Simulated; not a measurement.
**AlP monolayer under uniaxial strain along the armchair direction, normal to a, with the width clamped**

Aim: how do the optical modes of AlP monolayer shift and split under this strain?

Calculated with an electronic-structure code; DFT PBE, scalar-relativistic, plane waves, PAW; PAW set soft_1.

**1. The structure**

The cell holds 2 atoms: 1 Al and 1 P. Cell: a = 3.940 Å, b = 3.940 Å, c = 24.400 Å, α = 90.0°, β = 90.0°, γ = 120.0°. Vacuum lies along c. The height across the vacuum is the one that the program set for its solve, not the one typed.

**2. Bringing the structure to rest**

Harmonic phonons are second derivatives at a point where the forces vanish, and they are wanted at zero stress, so atoms and cell are relaxed first. The program lengthens the typed cell of 20.0 Å along the normal to 24.4 Å, as its cut-off of the electrostatics needs, and moves no atom.

input.yaml

```yaml
crystal:
  lattice:
    - [3.94, 0.0, 0.0]
    - [-1.97, 3.41214, 0.0]
    - [0.0, 0.0, 20.0]
  atoms:
    - { symbol: Al, position: [0.333333, 0.666667, 0.5075] }
    - { symbol: P, position: [0.666667, 0.333333, 0.4925] }
  periodic: [true, true, false]
kpoints:
  mp_grid: { grid: [9, 9, 1] }
hamiltonian:
  xc: pbe
  pseudopotentials: { kind: paw, paw: { folder: soft_1 } }
scf:
  occupations: { method: gaussian, width: 0.02 }
output:
  forces: true
  stress: true
  eigenvalues: true
  write_density: true
  write_potential: true
  elf: true
  volumetric_format: npy
relax:
  adjacent_minimum: "off"
  f_tol: 0.005
  max_steps: 80
  cell: { stress_2d_tol: 0.02 }
```

Run with:

```
dft run input.yaml --threads 4 --pin off --max-ram 16384MiB --backend cpu --events-out ev --progress --plain --runs-dir out
```

Numbers of over 12 decimals in the logs are rounded to 6 here.

The log of the run:

```text
Warning: crystal.periodic: the lattice vector that does not repeat stood 0.000° off the slab's normal, 20.000 Å along it as the deck builds it. The run solves the slab on a vector along the normal, 24.400 Å long, with every atom where it was (on the deck's vector they left 19.70 Å outside them, and the widest stretch free of ions among them is 0.30 Å). A fractional position that the run reports is one of the run's ce [...]
Warning: the atoms were moved onto the symmetric positions of the space group found under crystal.symmetry.tolerance 1.0e-5 (fractional; no operation is sought that the atoms, as they stand in a round, miss by more than twice it, and no atom is moved by as much as it), and the run uses the moved positions. Before a round's move an operation carried an atom to 3.94e-6 Å from where it should land, the largest such dist [...]
crystal.periodic: the lattice vector that does not repeat stood 0.000° off the slab's normal, 20.000 Å along it as the deck builds it. The run solves the slab on a vector along the normal, 24.400 Å long, with every atom where it was (on the deck's vector they left 19.70 Å outside them, and the widest stretch free of ions among them is 0.30 Å). A fractional position that the run reports is one of the run's cell, which [...]
Engine: dft, aarch64-unknown-linux-gnu
Pseudopotentials: kind: paw
Pseudopotential: Al, paw, valence charge 3, recommended cutoff 420 eV (normal), soft_1/Al.paw
Pseudopotential: P, paw, valence charge 5, recommended cutoff 420 eV (normal), soft_1/P.paw
Functional definition: PBE
  parameter kappa = 0.804
  parameter beta = 0.066725
  exchange = pbe_x(kappa = kappa, mu = beta*pi^2/3)
  correlation = pbe_c(beta = beta)
Crystal: 2 atoms, lattice volume = 328.029 Å³
Basis set: ecut = 420 eV, 6513 PW (Γ), exchange–correlation on 54×54×360 points (8 copies of the dense FFT grid, shifted against one another)
Bands: 8, of which v1, the nominal top of the filled ones, is band 4 counted from 1 (3 counted from 0)
Symmetry: 6 space group operations
Space group: P3m1 (ITA 156), of the structure as read, at distance tolerance 6.9e-5 Å
k-points: 12 of 81 (time reversal used)
Non-local potential: Al, projectors of the file, l = 0: 2, l = 1: 2, l = 2: 1
Non-local potential: P, projectors of the file, l = 0: 2, l = 1: 2, l = 2: 1
PAW form: soft (Blöchl's): semilocal exchange-correlation on the pseudo side does not see the compensation charge
PAW one-centre angular grid: Al, 110 points (default); XC on 64 Gauss nodes
PAW one-centre angular grid: P, 110 points (default); XC on 64 Gauss nodes
Initial density: superposition of atomic densities (neutral atoms: chi_scale 0, normalization atom)
Initial wavefunctions: pseudopotential atomic-orbital guess
Functional: x = pbe(κ = 0.804, μ = 0.219515), c = pbe(β = 0.066725)
SCF iter   1: F=—  HF=-1294.063130 eV  |F-HF|=—  |Δ(HF+E_count)|=         —  Δρ=1.89e-2  dr2=2.36e0  ethr=3.10e-3  ⟨swp⟩=13.1  Hψ=1436  notcnv=0
preconditioner: auto → none  [insulator: Δε(μ)=2.750 eV  Ē_g=9.464 eV  σ=0.020 eV  W_gap=1.00  n_scr=10 (ndim 8)  ℏωp=5.8 eV  f_vac=0.745  D(μ)=0.00/eV (n_scr^D=0)  ε∞_Penn≈1.4]
SCF iter   2: F=—  HF=-1293.512735 eV  |F-HF|=—  |Δ(HF+E_count)|=   5.50e-1  Δρ=8.65e-3  dr2=6.30e-1  ethr=3.10e-3  ⟨swp⟩=4.6  Hψ=394  notcnv=0
SCF iter   3: F=—  HF=-1293.434173 eV  |F-HF|=—  |Δ(HF+E_count)|=   7.86e-2  Δρ=4.87e-3  dr2=2.54e-1  ethr=3.10e-3  ⟨swp⟩=4.5  Hψ=425  notcnv=0
SCF iter   4: F=—  HF=-1293.387615 eV  |F-HF|=—  |Δ(HF+E_count)|=   4.66e-2  Δρ=2.50e-3  dr2=3.35e-2  ethr=3.10e-3  ⟨swp⟩=2.6  Hψ=202  notcnv=0
SCF iter   5: F=—  HF=-1293.383698 eV  |F-HF|=—  |Δ(HF+E_count)|=   3.92e-3  Δρ=6.18e-4  dr2=1.60e-3  ethr=4.19e-4  ⟨swp⟩=3.8  Hψ=214  notcnv=0
SCF iter   6: F=—  HF=-1293.383650 eV  |F-HF|=—  |Δ(HF+E_count)|=   4.85e-5  Δρ=1.19e-4  dr2=9.55e-5  ethr=2.00e-5  ⟨swp⟩=3.0  Hψ=223  notcnv=0
SCF iter   7: F=—  HF=-1293.383622 eV  |F-HF|=—  |Δ(HF+E_count)|=   2.73e-5  Δρ=3.15e-5  dr2=1.16e-5  ethr=1.19e-6  ⟨swp⟩=2.4  Hψ=154  notcnv=0
SCF iter   8: F=—  HF=-1293.383622 eV  |F-HF|=—  |Δ(HF+E_count)|=   7.21e-7  Δρ=7.20e-6  dr2=4.05e-7  ethr=1.44e-7  ⟨swp⟩=3.0  Hψ=158  notcnv=0
SCF iter   9: F=-1293.383621 eV  HF=-1293.383621 eV  |F-HF|=5.64e-8  |Δ(HF+E_count)|=   3.37e-8  Δρ=2.35e-6  dr2=6.66e-8  ethr=1.25e-9  ⟨swp⟩=17.4  Hψ=1062  notcnv=0
SCF 1 converged in 9 iterations: F = -1293.383621 eV  dr2 = 6.66e-8
  greatest PAW one-centre occupation: 0.775 electrons in one spin orbital (limit 2), on the P atom at site 1 (counted from 0), in its partial waves of l = 0
relax step   1: F+E_penalty+E_count = -1293.38362144 eV  Δ(F+E_penalty+E_count) = +0.000e0 eV  max|allowed force component| = 1.408e-1 eV/Å  Δτ_max = 0.0000 Å  P = -0.496 N/m  Ω = 328.029 Å³  fix = [c, alpha, beta]  reactions: c -0.000 N/m  (9 SCF iters, dr2 threshold 1.00e-7 eV, accepted)
Crystal: 2 atoms, lattice volume = 326.904 Å³
Initial density: handed on by an earlier stage of this run
Initial wavefunctions: those handed on with the density
iter 1 solved again at ethr=8.53e-6 eV; its pass at ethr=3.10e-3 eV (dr2=6.83e-4 eV) is discarded
SCF iter   1: F=—  HF=-1293.388403 eV  |F-HF|=—  |Δ(HF+E_count)|=         —  Δρ=2.38e-4  dr2=6.46e-4  ethr=8.53e-6  ⟨swp⟩=3.6  Hψ=1161  notcnv=0
preconditioner: auto → none  [insulator: Δε(μ)=2.360 eV  Ē_g=8.767 eV  σ=0.020 eV  W_gap=1.00  n_scr=10 (ndim 8)  ℏωp=5.8 eV  f_vac=0.770  D(μ)=0.00/eV (n_scr^D=0)  ε∞_Penn≈1.4]
SCF iter   2: F=—  HF=-1293.388356 eV  |F-HF|=—  |Δ(HF+E_count)|=   4.63e-5  Δρ=1.52e-4  dr2=4.66e-4  ethr=8.07e-6  ⟨swp⟩=2.9  Hψ=197  notcnv=0
SCF iter   3: F=—  HF=-1293.388269 eV  |F-HF|=—  |Δ(HF+E_count)|=   8.71e-5  Δρ=7.50e-5  dr2=3.56e-5  ethr=5.83e-6  ⟨swp⟩=2.3  Hψ=130  notcnv=0
SCF iter   4: F=—  HF=-1293.388230 eV  |F-HF|=—  |Δ(HF+E_count)|=   3.90e-5  Δρ=3.29e-5  dr2=2.92e-6  ethr=4.46e-7  ⟨swp⟩=2.4  Hψ=149  notcnv=0
SCF iter   5: F=-1293.388232 eV  HF=-1293.388232 eV  |F-HF|=7.44e-8  |Δ(HF+E_count)|=   1.67e-6  Δρ=6.18e-6  dr2=1.25e-7  ethr=2.50e-9  ⟨swp⟩=15.7  Hψ=1128  notcnv=0
SCF 2 converged in 5 iterations: F = -1293.388232 eV  dr2 = 1.25e-7
  greatest PAW one-centre occupation: 0.774 electrons in one spin orbital (limit 2), on the P atom at site 1 (counted from 0), in its partial waves of l = 0
relax step   2: F+E_penalty+E_count = -1293.38823201 eV  Δ(F+E_penalty+E_count) = -4.611e-3 eV  max|allowed force component| = 1.041e-1 eV/Å  Δτ_max = 0.0145 Å  P = -0.238 N/m  Ω = 326.904 Å³  energy of the carried Pulay correction = +1.158e-5 eV  fix = [c, alpha, beta]  reactions: c -0.000 N/m  (5 SCF iters, dr2 threshold 2.00e-7 eV, accepted)
Crystal: 2 atoms, lattice volume = 327.140 Å³
iter 1 solved again at ethr=1.00e-4 eV; its pass at ethr=3.10e-3 eV (dr2=8.03e-3 eV) is discarded
SCF iter   1: F=—  HF=-1293.396621 eV  |F-HF|=—  |Δ(HF+E_count)|=         —  Δρ=6.53e-4  dr2=8.03e-3  ethr=1.00e-4  ⟨swp⟩=2.2  Hψ=1254  notcnv=0
preconditioner: auto → none  [insulator: Δε(μ)=2.351 eV  Ē_g=8.814 eV  σ=0.020 eV  W_gap=1.00  n_scr=10 (ndim 8)  ℏωp=5.8 eV  f_vac=0.771  D(μ)=0.00/eV (n_scr^D=0)  ε∞_Penn≈1.4]
SCF iter   2: F=—  HF=-1293.396809 eV  |F-HF|=—  |Δ(HF+E_count)|=   1.88e-4  Δρ=5.65e-4  dr2=7.41e-3  ethr=1.00e-4  ⟨swp⟩=3.8  Hψ=232  notcnv=0
SCF iter   3: F=—  HF=-1293.395223 eV  |F-HF|=—  |Δ(HF+E_count)|=   1.59e-3  Δρ=2.47e-4  dr2=2.23e-4  ethr=9.26e-5  ⟨swp⟩=2.9  Hψ=192  notcnv=0
SCF iter   4: F=—  HF=-1293.395310 eV  |F-HF|=—  |Δ(HF+E_count)|=   8.69e-5  Δρ=7.00e-5  dr2=1.75e-5  ethr=2.79e-6  ⟨swp⟩=3.2  Hψ=199  notcnv=0
SCF iter   5: F=—  HF=-1293.395271 eV  |F-HF|=—  |Δ(HF+E_count)|=   3.91e-5  Δρ=2.56e-5  dr2=1.93e-6  ethr=2.19e-7  ⟨swp⟩=2.8  Hψ=156  notcnv=0
SCF iter   6: F=—  HF=-1293.395272 eV  |F-HF|=—  |Δ(HF+E_count)|=   9.37e-7  Δρ=6.09e-6  dr2=2.57e-7  ethr=2.41e-8  ⟨swp⟩=3.0  Hψ=168  notcnv=0
SCF iter   7: F=-1293.395272 eV  HF=-1293.395272 eV  |F-HF|=2.26e-9  |Δ(HF+E_count)|=   5.36e-8  Δρ=1.15e-6  dr2=6.12e-9  ethr=2.50e-9  ⟨swp⟩=16.2  Hψ=981  notcnv=0
SCF 3 converged in 7 iterations: F = -1293.395272 eV  dr2 = 6.12e-9
  greatest PAW one-centre occupation: 0.771 electrons in one spin orbital (limit 2), on the P atom at site 1 (counted from 0), in its partial waves of l = 0
relax step   3: F+E_penalty+E_count = -1293.39527154 eV  Δ(F+E_penalty+E_count) = -7.040e-3 eV  max|allowed force component| = 3.879e-2 eV/Å  Δτ_max = 0.0526 Å  P = -0.029 N/m  Ω = 327.140 Å³  energy of the carried Pulay correction = +9.147e-6 eV  fix = [c, alpha, beta]  reactions: c -0.000 N/m  (7 SCF iters, dr2 threshold 2.00e-7 eV, accepted)
[...]
relax step   4: F+E_penalty+E_count = -1293.39779472 eV  Δ(F+E_penalty+E_count) = -2.523e-3 eV  max|allowed force component| = 7.042e-3 eV/Å  Δτ_max = 0.0617 Å  P = -0.016 N/m  Ω = 327.923 Å³  energy of the carried Pulay correction = +1.097e-6 eV  fix = [c, alpha, beta]  reactions: c -0.000 N/m  (8 SCF iters, dr2 threshold 9.41e-8 eV, accepted)
[...]
relax step   5: F+E_penalty+E_count = -1293.39793305 eV  Δ(F+E_penalty+E_count) = -1.383e-4 eV  max|allowed force component| = 1.681e-3 eV/Å  Δτ_max = 0.0159 Å  P = +0.000 N/m  Ω = 327.882 Å³  energy of the carried Pulay correction = +1.519e-6 eV  fix = [c, alpha, beta]  reactions: c +0.000 N/m  (7 SCF iters, dr2 threshold 3.10e-9 eV, accepted)
[...]
relax step   6: F+E_penalty+E_count = -1293.39794154 eV  Δ(F+E_penalty+E_count) = -8.490e-6 eV  max|allowed force component| = 5.981e-5 eV/Å  Δτ_max = 0.0051 Å  P = -0.003 N/m  Ω = 327.908 Å³  energy of the carried Pulay correction = +1.251e-6 eV  fix = [c, alpha, beta]  reactions: c -0.000 N/m  (8 SCF iters, accepted)
Initial wavefunctions: pseudopotential atomic-orbital guess (no wavefunctions were taken with the density)
iter 1 solved again at ethr=4.37e-7 eV; its pass at ethr=3.10e-3 eV (dr2=3.49e-5 eV) is discarded
SCF iter   1: F=—  HF=-1293.397979 eV  |F-HF|=—  |Δ(HF+E_count)|=         —  Δρ=1.13e-6  dr2=3.96e-9  ethr=4.37e-7  ⟨swp⟩=5.2  Hψ=1784  notcnv=0
eigensolver tolerance schedule: the retry pair's looser diagonalisation over-reported the residual by 8817.75 of it (diagonalisation noise at an unbounded share of the residual, at the tolerance the schedule requests for it); recorded, not acted on — ethr = c·dr2/N_el stays at c = 1.0e-1
SCF iter   2: F=—  HF=-1293.397941 eV  |F-HF|=—  |Δ(HF+E_count)|=   3.87e-5  Δρ=7.34e-7  dr2=2.14e-9  ethr=4.95e-11  ⟨swp⟩=5.6  Hψ=283  notcnv=0
SCF iter   3: F=—  HF=-1293.397941 eV  |F-HF|=—  |Δ(HF+E_count)|=  5.34e-10  Δρ=4.58e-7  dr2=7.45e-10  ethr=2.67e-11  ⟨swp⟩=1.0  Hψ=96  notcnv=0
SCF iter   4: F=—  HF=-1293.397941 eV  |F-HF|=—  |Δ(HF+E_count)|=  1.18e-10  Δρ=2.64e-7  dr2=2.03e-10  ethr=9.32e-12  ⟨swp⟩=2.0  Hψ=137  notcnv=0
SCF iter   5: F=—  HF=-1293.397941 eV  |F-HF|=—  |Δ(HF+E_count)|=  3.41e-12  Δρ=2.40e-7  dr2=1.78e-10  ethr=2.54e-12  ⟨swp⟩=1.4  Hψ=107  notcnv=0
SCF iter   6: F=—  HF=-1293.397941 eV  |F-HF|=—  |Δ(HF+E_count)|=  2.71e-11  Δρ=1.59e-7  dr2=8.21e-11  ethr=2.22e-12  ⟨swp⟩=1.8  Hψ=116  notcnv=0
SCF iter   7: F=—  HF=-1293.397941 eV  |F-HF|=—  |Δ(HF+E_count)|=  2.43e-11  Δρ=7.16e-8  dr2=1.45e-11  ethr=1.03e-12  ⟨swp⟩=2.3  Hψ=142  notcnv=0
SCF iter   8: F=—  HF=-1293.397941 eV  |F-HF|=—  |Δ(HF+E_count)|=  2.23e-11  Δρ=4.51e-8  dr2=5.99e-12  ethr=1.00e-12  ⟨swp⟩=1.0  Hψ=96  notcnv=0
SCF iter   9: F=-1293.397941 eV  HF=-1293.397941 eV  |F-HF|=2.05e-12  |Δ(HF+E_count)|=    0.00e0  Δρ=2.21e-8  dr2=1.37e-12  ethr=1.00e-12  ⟨swp⟩=8.6  Hψ=502  notcnv=0
SCF 7 converged in 9 iterations: F = -1293.397941 eV  dr2 = 1.37e-12
relax step   7: F+E_penalty+E_count = -1293.39794051 eV  Δ(F+E_penalty+E_count) = +1.028e-6 eV  max|allowed force component| = 5.954e-5 eV/Å  Δτ_max = 0.0000 Å  P = -0.003 N/m  Ω = 327.908 Å³  fix = [c, alpha, beta]  reactions: c -0.000 N/m  stress off target by 3.41e-3 N/m on what of the cell is left free  SCF on the basis re-selected at this cell (its energy is not comparable with the rows above)  (9 SCF iters)
basis re-selected at this cell: Δ(F+E_penalty+E_count) = +1.028e-6 eV, ΔP = -0.000 N/m vs the last step (what re-selecting the basis moved, of the pressure what is left beyond the Pulay correction that the steps carried, after the strain that the cell walked since its last selection, with what the two solves' SCF thresholds leave and, on support functions, any second-order correction that the steps lacked; it is no m [...]
SCF converged after 9 iterations
Free energy (F): -1293.397941 eV
Harris-Foulkes:  -1293.397941 eV  (|F-HF|=2.05e-12)
Internal energy: -1293.397941 eV  (E = F + TS)
E sigma→0 (E₀):  -1293.397941 eV
Fermi energy:    -4.191773 eV
--- Per-component energies (eV) ---
  E_band       = -76.275626
  E_kinetic    = 89.750921
  E_local      = -2403.991533  (includes V_loc(G=0)·N_el)
  E_nonlocal   = 42.696081
  E_hartree    = 1147.460197
  E_xc         = -109.352327
  E_vxc        = -88.366622  (∫ρ·V_xc dr)
  E_paw        = -1027.733768  (= ΣΔE_a)
  E_vpaw       = -11.284856  (= ΣTr[D̂ρ^β])
  E_aug_tail   = -0.000002  (compensation charges beyond the density's cutoff)
  E_ewald      = 967.772492
  E_smearing   = -0.000000  (= −TS)
  E_closure    = -0.000000  (closes the sum)
  Σ components = -1293.397941   (vs F -1293.397941, Δ=0.00e0)
--- Forces (eV/Å), atoms counted from 1 ---
  atom   1  Al    -0.00000000     0.00000000    -0.00005953
  atom   2  P      0.00000000    -0.00000000     0.00005956
  max |Σ_I F_I| component: 2.62e-8 eV/Å
--- 2D stress c σ (N/m, compression-positive) ---
       -0.003414       0.000000      -0.000000
        0.000000      -0.003414      -0.000000
       -0.000000      -0.000000      -0.000000
  P = ½ c Tr σ = -0.0034 N/m
--- Band table (eV; the first three rows and the last of 12) ---
  k-point 0: bands = ["-15.9338", "-7.2351", "-6.3046", "-6.3046", "-3.0327", "-0.9341", "-0.8066", "-0.8066"]
  k-point 1: bands = ["-15.8245", "-7.1142", "-7.0700", "-6.4577", "-2.4786", "-1.0038 (-1.0038°)", "-0.5936", "-0.3826"]
  k-point 2: bands = ["-15.5146", "-8.4350", "-6.7886", "-6.7643", "-2.3328", "-0.7638 (-0.7638°)", "-0.5320", "0.4997"]
  k-point 11: bands = ["-14.4250", "-10.4062", "-8.8342", "-5.3509", "-2.6973", "0.0503", "0.5105", "0.9617"]
  ° read free of the cell's end (the report's vacuum.weakly_bound_levels)
--- Relaxed structure (6 steps of the walk, 6 accepted, 1 SCFs on fresh bases) ---
  F+E_penalty+E_count = -1293.39794051 eV   max|allowed force component| = 5.954e-5 eV/Å   (the final SCF, on the basis selected at the relaxed cell)
  cell:  # Å, volume = 327.9076 Å³
    - [3.939268, 0, 0]
    - [-1.969634, 3.411506, 0]
    - [0, 0, 24.4]
  atoms:
    - { symbol: Al, position: [0.333333, 0.666667, 0.409844] }
    - { symbol: P, position: [0.666667, 0.333333, 0.409828] }
```

Run time: 8.7 s. Hardware: 4 threads of Arm Neoverse V2, shared host; peak memory 0.51 GiB.

The steps of the relaxation:

| step | energy less that of the first step (eV) | largest force component (eV/Å) | volume (Å³) |
| --- | --- | --- | --- |
| 1 | 0.0000 | 0.1408 | 328.03 |
| 2 | -0.0046 | 0.1041 | 326.90 |
| 3 | -0.0117 | 0.0388 | 327.14 |
| 4 | -0.0142 | 0.0070 | 327.92 |
| 5 | -0.0143 | 0.0017 | 327.88 |
| 6 | -0.0143 | 0.0001 | 327.91 |
| 7* | -0.0143 | 0.0001 | 327.91 |

Relaxation steps marked * repeat the geometry before them on a plane-wave basis chosen anew for their cell, so energy and pressure can jump there.

The run keeps the 6 symmetry operations that it works with, so distortions that break them were not tested.

```
cell as run  before  after  change
      a (Å)   3.940  3.939  -0.0 %
      b (Å)   3.940  3.939  -0.0 %
```

The atoms that moved most (Å, along periodic axes as changes of fractional coordinates times the final cell, across vacuum about the mean position):

```csv
atom,dx,dy,dz,length
Al1,0.000,0.000,-0.150,0.150
P2,0.000,0.000,0.150,0.150
```

The relaxed structure:

```cif
data_structure
_symmetry_space_group_name_H-M 'P 1'
_symmetry_Int_Tables_number 1
_cell_length_a 3.9393
_cell_length_b 3.9393
_cell_length_c 24.4000
_cell_angle_alpha 90.000
_cell_angle_beta 90.000
_cell_angle_gamma 120.000
_cell_volume 327.91
loop_
_atom_site_label
_atom_site_type_symbol
_atom_site_fract_x
_atom_site_fract_y
_atom_site_fract_z
_atom_site_occupancy
Al1 Al 0.33333 0.66667 0.40984 1
P2 P 0.66667 0.33333 0.40983 1
```

Numbers from this step:

* gap on the k-mesh: 2.318 eV
* area per atom: 6.719 Å²

Electrostatic potential energy in the ab plane at fractional z = 0.410, with atoms of Al and P within 0.2 Å of it. With pseudopotentials it is smooth inside the atoms' cores, unlike the true potential.

Ten even steps from '_' (-53 eV) to '@' (-1 eV), each cell a mean:
```
@@@@@@@@%%########%%@@@@@@@@
@@@@@@%%**********%%@@@@@@@@
@@@@##****%%##****%%@@@@@@@@
@@%%****@@@@@@****%%@@@@@@@@
%%##**%%@@@@%%**##%%%%%%%%%%
%%****%%@@%%**##%%##****##%%
##****####****####==::::==##
%%##******##%%**::______--##
%%%%####%%%%##--________==##
@@@@@@@@@@%%**..______..**%%
@@@@@@@@@@%%++______..++%%@@
@@@@@@@@@@%%++::::--++%%@@@@
@@@@@@@@@@%%##****##%%@@@@@@
@@@@@@@@@@%%%%%%%%%%@@@@@@@@
```
Columns run along a (3.9 Å; values clipped at the 3rd and 97th percentile), rows up along b (3.9 Å). Atoms in or near the plane, at fractional coordinates: Al at (0.33, 0.67), P at (0.67, 0.33).

Valence density in the ab plane at fractional z = 0.410, with atoms of Al and P within 0.2 Å of it. It is the smooth field of the valence electrons, not physical close to the nuclei.

Ten even steps from '_' (0.03 e/Å³) to '@' (0.81 e/Å³), each cell a mean:
```
______..::==++==--::..______
____....::------::..________
......................______
::::::..______..::::::......
----::______..::------------
++==::____..::==************
**==::....::==##%%%%####@@%%
++--::..::==**@@@@**==##@@%%
==::....::==##@@**..::**@@##
::......::==####--..--##**==
..____..::==####++++##**==::
______..::==##@@@@%%**==::..
______..::==##@@@@**==::____
______..::==**##**==::..____
```
Columns run along a (3.9 Å), rows up along b (3.9 Å). Atoms in or near the plane, at fractional coordinates: Al at (0.33, 0.67), P at (0.67, 0.33).

ELF in the ab plane at fractional z = 0.410, with atoms of Al and P within 0.2 Å of it. It is the smooth field of the valence electrons, not physical close to the nuclei.

Ten even steps from '0' (0.02) to '9' (0.93), each cell a mean:
```
00147999863100
01235776532100
33321111233222
66301201466555
88404315887677
99500169997789
99501599985689
98425999720389
86337997300389
63246884000588
31136774224676
10135777777753
00136899997521
00136999986310
```
Columns run along a (3.9 Å), rows up along b (3.9 Å). Atoms in or near the plane, at fractional coordinates: Al at (0.33, 0.67), P at (0.67, 0.33).

(Continued in part 2 of 3.)

[Logs are printed without paths, hosts, clocks, repeated set-up lines and the standing remarks that a program may print on its own settings, such as how far it seeks lower states.]

[Hosts, paths, dates, database ids (printed as entryN), source tags and the programs' standing remarks are cut or masked in the printed files.]
